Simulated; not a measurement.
# Simulated STM of Cu(111)-(√3×√3)R30°-C, hcp site, part 2 of 3

Wanted: filled- and empty-state images of Cu(111)-(√3×√3)R30°-C, hcp site.

Plane-wave DFT, PBE, built-in PAW (the session's first sound run).

So far, work function, upper face (eV): step 2 (relaxation) 5.49.

### 3. Band densities for the images

This step: plane-wave DFT, PBE, built-in PAW; Tersoff-Hamann images.

In the Tersoff-Hamann model the current follows the density of the states between the Fermi level and the bias, at the tip's place. That density is a faint tail, so the mesh is dense, empty bands are added and converged tightly, and narrow windows give the spectrum.

input.yaml

```yaml
crystal:
  lattice:
    - [4.4213289857, 0.0, 0.0]
    - [2.2106644929, 3.8289832201, 0.0]
    - [0.0, 0.0, 24.7782981627]
  atoms:
    - { symbol: Cu, position: [-1.7e-09, 0.0, 0.3430421228] }
    - { symbol: Cu, position: [0.333333335, 0.3333333317, 0.3430421228] }
    - { symbol: Cu, position: [0.6666666667, 0.6666666683, 0.3430421228] }
    - { symbol: Cu, position: [0.0, 0.6666666667, 0.4271574425] }
    - { symbol: Cu, position: [0.3333333333, 0.0, 0.4271574425] }
    - { symbol: Cu, position: [0.6666666667, 0.3333333333, 0.4271574425] }
    - { symbol: Cu, position: [0.0, 0.3333333333, 0.5108316745] }
    - { symbol: Cu, position: [0.3333333333, 0.6666666667, 0.5108316745] }
    - { symbol: Cu, position: [0.6666666667, 0.0, 0.513543334] }
    - { symbol: Cu, position: [0.0424858606, 0.0, 0.5991290306] }
    - { symbol: Cu, position: [0.2908474727, 0.3758191939, 0.5991290306] }
    - { symbol: Cu, position: [0.6666666667, 0.6241808061, 0.5991290306] }
    - { symbol: C, position: [0.6666666667, 1.0, 0.6291740732] }
kpoints:
  mp_grid: { grid: [18, 18, 1] }
hamiltonian:
  xc: pbe
scf:
  occupations: { method: fermi_dirac, width: 0.05 }
  convergence: { dr2_threshold: 1.0e-09 }
  n_extra_bands: 26
efield:
  axis: 3
  dipole_correction: true
  ramp_position: 0.97
  ramp_width: 0.06
output:
  band_densities:
    - { e_range: [-0.1, 0] }
    - { e_range: [-0.5, 0] }
    - { e_range: [-1.0, 0] }
    - { e_range: [0, 0.1] }
    - { e_range: [0, 0.5] }
    - { e_range: [0, 1.0] }
    - { e_range: [-2.0, -1.8] }
    - { e_range: [-1.8, -1.6] }
    - { e_range: [-1.6, -1.4] }
    - { e_range: [-1.4, -1.2] }
    - { e_range: [-1.2, -1.0] }
    - { e_range: [-1.0, -0.8] }
    - { e_range: [-0.8, -0.6] }
    - { e_range: [-0.6, -0.4] }
    - { e_range: [-0.4, -0.2] }
    - { e_range: [-0.2, 0.0] }
    - { e_range: [0.0, 0.2] }
    - { e_range: [0.2, 0.4] }
    - { e_range: [0.4, 0.6] }
    - { e_range: [0.6, 0.8] }
    - { e_range: [0.8, 1.0] }
    - { e_range: [1.0, 1.2] }
    - { e_range: [1.2, 1.4] }
    - { e_range: [1.4, 1.6] }
    - { e_range: [1.6, 1.8] }
    - { e_range: [1.8, 2.0] }
  band_residual_tolerance: 0.0001
  dos: { projected: true, e_range: [-5, 4] }
  write_potential: true
  write_density: true
  volumetric_format: npy
```

Started as:

```console
$ dft run input.yaml --threads 4 --pin off --max-ram 12288MiB --backend cpu --events-out ev --progress --plain --runs-dir out
```

Numbers of over 12 decimals in the logs are rounded to 6 here.

What it wrote:

```text
[...]
Crystal: 13 atoms, lattice volume = 419.477 Å³
Basis set: ecut = 420 eV, 8261 PW (Γ)
Bands: 142, of which v1, the nominal top of the filled ones, is band 116 counted from 1 (115 counted from 0)
Symmetry: 6 space group operations
[...]
k-points: 37 of 324 (time reversal used)
[...]
SCF iter   1: F=—  HF=-79747.305893 eV  |F-HF|=—  |Δ(HF+E_count)|=         —  Δρ=6.16e-3  dr2=1.44e0  ethr=1.77e-3  p=-0.022 e·Å  D=-9.50e-3 V/Å  ΔV_dip=0.24 eV  dr2_dipole=5.29e-1  V_vac-E_F(+/−)=5.11/4.87 eV  ⟨swp⟩=7.2  Hψ=22166  notcnv=0  defer=416
[...]
SCF iter  14: F=-79747.263547 eV  HF=-79747.263547 eV  |F-HF|=2.04e-9  |Δ(HF+E_count)|=   2.97e-9  Δρ=2.64e-7  dr2=2.12e-10  ethr=1.00e-12  p=-0.063 e·Å  D=-2.70e-2 V/Å  ΔV_dip=0.67 eV  dr2_dipole=4.61e-12  V_vac-E_F(+/−)=5.50/4.83 eV  ⟨swp⟩=20.3  Hψ=26462  notcnv=0
SCF 1 converged in 14 iterations: F = -79747.263547 eV  dr2 = 2.12e-10
[...]
WARN: The output density's exchange-correlation potential varies sharply where the density is thin. Do not read a vacuum level from v_tot or v_xc, or from such a field of the output density. On a cell that repeats whose density bears no net charge and no dipole along the vacuum's axis use v_es (v_loc + v_h of the components); under efield.dipole_correction with no amplitude use v_es + v_field, which holds any externa [...]
SCF converged after 14 iterations
Free energy (F): -79747.263547 eV
[...]
Internal energy: -79747.231437 eV  (E = F + TS)
E sigma→0 (E₀):  -79747.247492 eV
Entropy (-TS):   -0.032109 eV (-2.470 meV/atom)
Fermi energy:    2.524856 eV
Dipole field:    D = -0.026967 V/Å  (p = -0.062514 e·Å, saw-weighted, corrected)
Work function:   Φ+ = 5.5032 eV   Φ− = 4.8350 eV
[...]
--- Band table (eV; the first three rows and the last of 37) ---
  k-point 0: bands = [... 112 lower, 1.7905, 2.0567, 2.0567, 3.8864, 4.6505, 5.6993, 5.9695, 5.9695, ... 22 higher]
  k-point 1: bands = [... 112 lower, 1.8735, 1.9868, 2.0620, 3.9451, 4.6937, 5.1275, 5.4854, 5.6271, ... 22 higher]
  k-point 2: bands = [... 112 lower, 1.7734, 2.0736, 2.1179, 4.0453, 4.2821, 4.8157, 4.9313, 5.0671, ... 22 higher]
  k-point 36: bands = [... 112 lower, 0.9567, 0.9619, 1.1917, 1.6486, 1.6486, 2.5244, 3.4488, 3.4488, ... 22 higher]
--- Band densities, each state counted as filled ---
  window                                       electrons  max residual (eV)  cut levels
  e_range: [-0.1, 0]                            0.456790             3.6e-6           0
  e_range: [-0.5, 0]                            2.376543             3.6e-6           0
  e_range: [-1, 0]                              5.055556             3.6e-6           0
  e_range: [0, 0.1]                             0.370370             6.3e-6           0
  e_range: [0, 0.5]                             1.629630             2.6e-5           0
  e_range: [0, 1]                               4.302469             3.5e-5           0
  e_range: [-2, -1.8]                           8.012346             1.3e-6           0
  e_range: [-1.8, -1.6]                         9.370370             1.1e-6           0
  e_range: [-1.6, -1.4]                         6.253086             9.7e-7           0
  e_range: [-1.4, -1.2]                         1.364198             8.7e-7           0
  e_range: [-1.2, -1]                           1.388889             1.0e-6           0
  e_range: [-1, -0.8]                           1.043210             9.6e-7           0
  e_range: [-0.8, -0.6]                         1.191358             1.3e-6           0
  e_range: [-0.6, -0.4]                         1.086420             2.1e-6           0
  e_range: [-0.4, -0.2]                         1.000000             2.2e-6           0
  e_range: [-0.2, 0]                            0.734568             3.6e-6           0
  e_range: [0, 0.2]                             0.611111             2.1e-5           0
  e_range: [0.2, 0.4]                           0.740741             2.6e-5           0
  e_range: [0.4, 0.6]                           0.462963             3.5e-5           0
  e_range: [0.6, 0.8]                           1.574074             2.7e-5           0
  e_range: [0.8, 1]                             0.913580             1.6e-5           0
  e_range: [1, 1.2]                             0.833333             1.8e-5           0
  e_range: [1.2, 1.4]                           0.783951             3.2e-5           0
  e_range: [1.4, 1.6]                           0.833333             2.1e-5           0
  e_range: [1.6, 1.8]                           1.277778             1.1e-5           0
  e_range: [1.8, 2]                             0.975309             9.2e-6           0
```

The job ended after 2.2 min (4 threads of Arm Neoverse V1, shared host; peak memory 3 GiB; 8.5 min of CPU time).

In the SCF lines HF is the Harris–Foulkes energy and dr2 the Hartree energy of the density residual, in eV; the loop may stop once dr2 is under the threshold and the program's other checks hold. Hψ counts applications of the Hamiltonian.

Numbers from this step:

```
energy at zero smearing        : -79747.2475 eV
work function, upper face      : 5.503 eV
work function, lower face      : 4.835 eV
dipole along the normal        : -0.06251 e·Å
decay constant at -0.1 V       : 1.459 Å⁻¹
decay constant at -0.5 V       : 1.423 Å⁻¹
decay constant at -1 V         : 1.420 Å⁻¹
decay constant at +0.1 V       : 1.259 Å⁻¹
decay constant at +0.5 V       : 1.296 Å⁻¹
decay constant at +1 V         : 1.317 Å⁻¹
step between the vacuum levels : 0.6682 eV
```

Tip height over the top atom over a1 and a2. Constant current at the density 1.912e-06 e/Å^3, sample bias +0.1 V.

Ten even steps from '0' (2.78 Å) to '9' (3.24 Å), each cell a mean:
```
543221112234567789999999988765
543221111223456788999999988776
543321111122345677889999988776
544321100012234566778888887766
543321100001123455677778777766
543321100000112334556667776665
433221100000001223445556665555
333221100000000112334444555444
322211100000000011222333333333
222111111100000111112222222222
111111111111111111111111111111
011111122222222222211111111100
000111222333333333222211100000
000011223344444444433221110000
000011233445555555554432211000
000011233455666666665544322100
000011234456677777776655433211
100011233456778888888776554322
211111223456778889998887665432
321111123456778899999988776543
332111123345678899999999877654
432211122345677899999999887765
```
Columns: a1 from 0 to 0.967; rows upwards: a2 from 0 to 0.967.

Tip height over the top atom over a1 and a2. Constant current at the density 1.025e-05 e/Å^3, sample bias +0.5 V.

Ten even steps from '0' (2.69 Å) to '9' (3.28 Å), each cell a mean:
```
543321112334567889999999988776
554322111234556788999999988776
654322111123455678889999988776
554322110112344567788888888776
554322100001233456677888887766
544321100000122345566777777665
443321100000011233455566666655
433221100000001122344455555544
332221110000000112223334444433
222211111111001111122223333332
111111111111111111111222222222
111111222223322222221111111111
000112223333443333322211110000
000012233444555544433322110000
000012234455566665554433221000
000012234556667777666554332110
000011234556777777777665543221
110011234566778888888776654332
211111234556778899998887765443
322111223456778899999998876654
432211223456678899999999887665
443221122345678899999999988765
```
Columns: a1 from 0 to 0.967; rows upwards: a2 from 0 to 0.967.

Tip height over the top atom over a1 and a2. Constant current at the density 4.885e-05 e/Å^3, sample bias +1 V.

Ten even steps from '_' (2.65 Å) to '@' (3.31 Å), each cell a mean:
```
++==--::::......::----==++**##%%%%@@@@@@@@@@@@@@@@%%%%####**
++++==--::........::--==++****##%%%%@@@@@@@@@@@@@@@@%%%%##**
**++==--::..........::--==++****##%%%%%%@@@@@@@@@@%%%%%%##**
**++==--::::..____....::--====++**####%%%%%%%%%%%%%%%%####**
++++==--::....________..::----==++****####%%%%%%%%%%######**
++====--::....__________....::--==++++****############******
====----::....____________....::----==++++++************++++
==----::::....______________....::::----====++++++++++++++==
----::::......________________......::::------============--
::::::................________..........::::::------------::
..............................................::::::::::::::
............::::::::::::--::::::::::::......................
______......::::--------======--------::::::......__________
________....::----======++++++++======------::::....________
________..::::--====++++++**********++++====----::....______
________....::--==++++******########******++++==----::....__
________....::--==++++**########%%%%######****++++==--::....
....____....::--==++****####%%%%%%%%%%%%%%####****++==----::
::..........::--==++****##%%%%%%@@@@@@@@%%%%%%####**++====--
--::........::::--==++**##%%%%%%@@@@@@@@@@@@@@%%%%##****++==
==--::........::--==++**####%%%%@@@@@@@@@@@@@@@@%%%%##****++
====--::......::::--==++**##%%%%@@@@@@@@@@@@@@@@@@%%%%##**++
```
Columns: a1 from 0 to 0.967; rows upwards: a2 from 0 to 0.967.

Tip height over the top atom over a1 and a2. Constant current at the density 2.164e-05 e/Å^3, sample bias -0.5 V.

Ten even steps from '0' (2.64 Å) to '9' (3.31 Å), each cell a mean:
```
543221112345667889999999988776
554321111234567788999999998876
654321111123456678889999988876
654322110112345567788888888776
654322100001234456677888887776
554322100000122345566777777766
543321100000011233455666666665
443321100000001122344455555554
332221110000000111223334444444
222211111111111111112223333333
211111111111111111111112222222
111111222223333222221111111111
000111223333444433332211110000
000011233444555554443322110000
000012234455666666555443221000
000012234556667777766554332110
000012234566777888777765543221
110011234566778888888877654432
211111234566788899999887765543
321111234556788999999998876654
432111223456778899999999887665
443211123455678899999999988765
```
Columns: a1 from 0 to 0.967; rows upwards: a2 from 0 to 0.967.

Density over a1 and a2. Constant height 5 Å over the top atom, sample bias -0.5 V.

Ten even steps from '0' (0.46 × 1e-7 e/Å³) to '9' (1.32 × 1e-7 e/Å³), each cell a mean:
```
322110011123456678999999887654
332110001112345667889999887654
432110000111234556788888877654
432210000001123345667777776654
432211000000112234556666666554
332110000000011223344555555544
322110000000000112233444444443
222110000000000011122233333333
211110000000000000111122222222
111110000000000000011111111111
111000000000000000000011111111
000000111111111111111000000000
000000111122222222111110000000
000000112222333333222111000000
000000112233344444433221110000
000001112334455555544332211000
000000122344556666665544322110
000000122344566777777655432211
100000112345567788888776543321
111000112334567889999887655432
211100112234567889999998765443
321110111234456789999998876543
```
Columns: a1 from 0 to 0.967; rows upwards: a2 from 0 to 0.967.

The local density of states 4 A over the top atom by energy, zero at the Fermi level; values in e/(Å³ eV):

```tsv
energy (eV)	mean over the cell	over C (atom 13)	over Cu (atom 10)
-1.90	8.2e-7	1.1e-6	8.2e-7
-1.70	7.6e-7	1.1e-6	7.5e-7
-1.50	1.2e-6	1.5e-6	1.2e-6
-1.30	6.3e-7	1.1e-6	6.2e-7
-1.10	2.4e-6	2.4e-6	2.4e-6
-0.90	1.5e-6	2.2e-6	1.5e-6
-0.70	2.9e-6	5.3e-6	2.9e-6
-0.50	1.2e-6	1.6e-6	1.2e-6
-0.30	3.4e-6	6.8e-6	3.3e-6
-0.10	2.5e-6	5.8e-6	2.5e-6
-0.05	3.2e-6	7.8e-6	3.1e-6
0.05	1.5e-6	2.3e-6	1.5e-6
0.10	1.3e-6	1.9e-6	1.3e-6
0.30	1.6e-6	2.8e-6	1.6e-6
0.50	1.8e-6	2.7e-6	1.8e-6
0.70	8.4e-6	1.7e-5	8.3e-6
0.90	4.3e-6	9.6e-6	4.3e-6
1.10	3.2e-6	6.4e-6	3.4e-6
1.30	5.3e-6	8.0e-6	5.4e-6
1.50	4.5e-5	6.0e-5	4.4e-5
1.70	8.2e-6	1.6e-5	8.0e-6
1.90	1.0e-5	1.8e-5	9.9e-6
```

States from 0 to 0.1 eV. Planar mean of the window's density against height over the top atom:

```tsv
height over the top atom (Å)	planar mean of the window's density (e/Å³)
1.50	9.0e-5
1.75	4.7e-5
2.00	2.4e-5
2.25	1.3e-5
2.50	6.8e-6
2.75	3.6e-6
3.00	1.9e-6
3.25	1.0e-6
3.50	5.4e-7
3.75	2.9e-7
4.00	1.5e-7
4.25	8.2e-8
4.50	4.4e-8
4.75	2.3e-8
5.00	1.2e-8
5.25	6.7e-9
5.50	3.6e-9
5.75	1.9e-9
6.00	1.0e-9
6.25	5.7e-10
6.50	3.2e-10
6.75	1.8e-10
7.00	1.1e-10
7.25	7.0e-11
```

Projected DOS per atom over height of the atomic layer and energy from the Fermi level. Layers: Cu3 Cu3 Cu3 Cu3 C from below.

Ten even steps from '0' (0.03 states/eV) to '9' (4.95 states/eV), each cell a mean:
```
00000
00000
00001
00000
00000
00001
00001
00002
00001
00000
00001
00001
10001
97510
87830
74750
97650
46670
34470
25441
13351
02131
```
Columns: height of the atomic layer (Å) from 8.5 to 15.6 (not evenly spaced); rows upwards: energy from the Fermi level (eV) from -4.97 to 3.92.

Band density in the ca plane at fractional y = 0.000, with atoms of Cu and C within 0.2 Å of it.

Values in units of 1e-2 Å⁻³, 7 rows by 16 columns, each cell a mean:
```
0.2 1.2 0.1 0.2 0.2 0.2 0.1 0.5 0.3 0.2 0.0 0.0 0.0 0.0 0.0 0.0
0.2 0.3 0.2 0.3 0.3 0.9 0.1 0.5 1.8 1.0 0.0 0.0 0.0 0.0 0.0 0.0
0.2 0.3 0.2 0.3 0.4 1.7 0.2 0.8 3.0 1.3 0.1 0.0 0.0 0.0 0.0 0.0
0.2 0.3 0.2 0.6 0.3 0.2 0.1 0.2 0.4 0.3 0.0 0.0 0.0 0.0 0.0 0.0
0.2 0.2 0.2 3.1 0.3 0.2 0.1 0.1 0.1 0.1 0.0 0.0 0.0 0.0 0.0 0.0
0.1 0.3 0.1 0.6 0.2 0.2 0.1 0.5 0.2 0.0 0.0 0.0 0.0 0.0 0.0 0.0
0.3 2.0 0.1 0.2 0.2 0.2 0.2 3.2 0.8 0.0 0.0 0.0 0.0 0.0 0.0 0.0
```
Columns run along c (16.0 Å, from fractional 0.29 to 0.94 of the cell), rows up along a (4.4 Å). Atoms in or near the plane, at fractional coordinates: Cu at (0.34, 0.00), Cu at (0.43, 0.33), Cu at (0.51, 0.67), Cu at (0.60, 0.04), C at (0.63, 0.67).

Band density in the ca plane at fractional y = 0.000, with atoms of Cu and C within 0.2 Å of it.

Values in Å⁻³, 7 rows by 16 columns, each cell a mean:
```
0.01 0.07 0.01 0.01 0.01 0.01 0.01 0.04 0.02 0.01 0.00 0.00 0.00 0.00 0.00 0.00
0.01 0.01 0.01 0.01 0.01 0.05 0.01 0.02 0.10 0.04 0.00 0.00 0.00 0.00 0.00 0.00
0.01 0.01 0.01 0.01 0.01 0.09 0.01 0.03 0.14 0.05 0.00 0.00 0.00 0.00 0.00 0.00
0.01 0.01 0.01 0.02 0.01 0.01 0.00 0.01 0.04 0.01 0.00 0.00 0.00 0.00 0.00 0.00
0.01 0.01 0.01 0.16 0.01 0.01 0.00 0.01 0.01 0.00 0.00 0.00 0.00 0.00 0.00 0.00
0.01 0.01 0.01 0.03 0.01 0.01 0.01 0.03 0.01 0.00 0.00 0.00 0.00 0.00 0.00 0.00
0.02 0.12 0.01 0.01 0.01 0.01 0.01 0.20 0.04 0.00 0.00 0.00 0.00 0.00 0.00 0.00
```
Columns run along c (16.0 Å, from fractional 0.29 to 0.94 of the cell), rows up along a (4.4 Å). Atoms in or near the plane, at fractional coordinates: Cu at (0.34, 0.00), Cu at (0.43, 0.33), Cu at (0.51, 0.67), Cu at (0.60, 0.04), C at (0.63, 0.67).

Band density in the ca plane at fractional y = 0.000, with atoms of Cu and C within 0.2 Å of it.

Ten steps, logarithmic in the rise over the least value, from '0' (0.00 × 1e-1 Å⁻³) to '9' (9.29 × 1e-1 Å⁻³), each cell a mean:
```
23477311111111111113565322100000000000000000
12233211111111222112333443210000000000000000
12222111122222454212345665310000000000000000
12222111122222686212346776310000000000000000
12222111122222575212346775310000000000000000
12222111222222233112235554210000000000000000
12222112464221111112233332100000000000000000
11221112697321111112222221000000000000000000
12222112586321111112222110000000000000000000
12222111233211111113443210000000000000000000
22355211111111111124785311000000000000000000
23588411111111111113897321000000000000000000
```
Columns run along c (16.0 Å, from fractional 0.29 to 0.94 of the cell), rows up along a (4.4 Å). Atoms in or near the plane, at fractional coordinates: Cu at (0.34, 0.00), Cu at (0.43, 0.33), Cu at (0.51, 0.67), Cu at (0.60, 0.04), C at (0.63, 0.67).

By hand: a state at energy E under a flat barrier decays with κ = 0.512 √(barrier in eV) Å⁻¹. For the window at +0.1 V the mean barrier is 5.50 − (+0.05) = 5.45 eV, so κ = 1.20 Å⁻¹ for states at the zone centre; the fit gives 1.26 Å⁻¹. It is larger, as for states with momentum along the surface, which decay faster.

Over the biases and setpoints the corrugation runs from 0.13 to 0.83 Å.

[end of part 2 of 3]

[Logs are printed without paths, hosts, clocks, repeated set-up lines and the standing remarks that a program may print on its own settings, such as how far it seeks lower states.]

[Hosts, paths, dates, database ids (printed as entryN), source tags and the programs' standing remarks are cut or masked in the printed files.]
